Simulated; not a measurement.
Computed results, one entry a study.

```
Simulated STM of Al(311)
1.0
     2.86378    0.00000    0.00000
    -1.43189    4.74905    0.00000
     0.00000    0.00000   25.54785
Al
8
Direct
  0.81818 0.63636 0.33271
  0.09091 0.18182 0.38051
  0.36012 0.72245 0.42994
  0.62998 0.26133 0.47450
  0.89674 0.80103 0.52490
  0.16631 0.34006 0.56766
  0.43493 0.87925 0.62141
  0.70460 0.41912 0.66178
# method: plane-wave DFT, PBE-D3(BJ), built-in PAW; Tersoff-Hamann images (and 1 further level or step)
# program: unnamed code
# settings of one run: cutoff 420 eV, 22×14×1 k-mesh, Fermi-Dirac occupations, smearing width 0.05 eV, surface Al(311), biases (-0.2, -0.7, -1.5, 0.2, 0.7, 1.5) V, heights (2.5, 4) Å
# cost: 4 runs, 3.6 min in all on 2 threads of Arm Neoverse V2, shared host (the runs of this entry)
# notes: The program’s warnings: xc potential rough in thin density. The in-plane cell was held at the value typed in, not relaxed.
# work function: 4.24 eV
# filled states, sample bias -0.2 V, setpoint the mean density at 2.5 Å: corrugation 0.92 Å, highest over Al
# filled states, sample bias -0.2 V, setpoint the mean density at 4 Å: corrugation 0.50 Å, highest over Al
# filled states, sample bias -0.7 V, setpoint the mean density at 2.5 Å: corrugation 0.90 Å, highest over Al
# filled states, sample bias -0.7 V, setpoint the mean density at 4 Å: corrugation 0.51 Å, highest over Al
# filled states, sample bias -1.5 V, setpoint the mean density at 2.5 Å: corrugation 0.87 Å, highest over Al
# filled states, sample bias -1.5 V, setpoint the mean density at 4 Å: corrugation 0.44 Å, highest over Al
# empty states, sample bias +0.2 V, setpoint the mean density at 2.5 Å: corrugation 0.94 Å, highest over Al
# empty states, sample bias +0.2 V, setpoint the mean density at 4 Å: corrugation 0.48 Å, highest over Al
# empty states, sample bias +0.7 V, setpoint the mean density at 2.5 Å: corrugation 1.0 Å, highest over Al
# empty states, sample bias +0.7 V, setpoint the mean density at 4 Å: corrugation 0.47 Å, highest over Al
# empty states, sample bias +1.5 V, setpoint the mean density at 2.5 Å: corrugation 0.96 Å, highest over Al
# empty states, sample bias +1.5 V, setpoint the mean density at 4 Å: corrugation 0.39 Å, highest over Al
```

[Logs are printed without paths, hosts, clocks, repeated set-up lines and the standing remarks that a program may print on its own settings, such as how far it seeks lower states.]

[Hosts, paths, dates, database ids (printed as entryN), source tags and the programs' standing remarks are cut or masked in the printed files.]
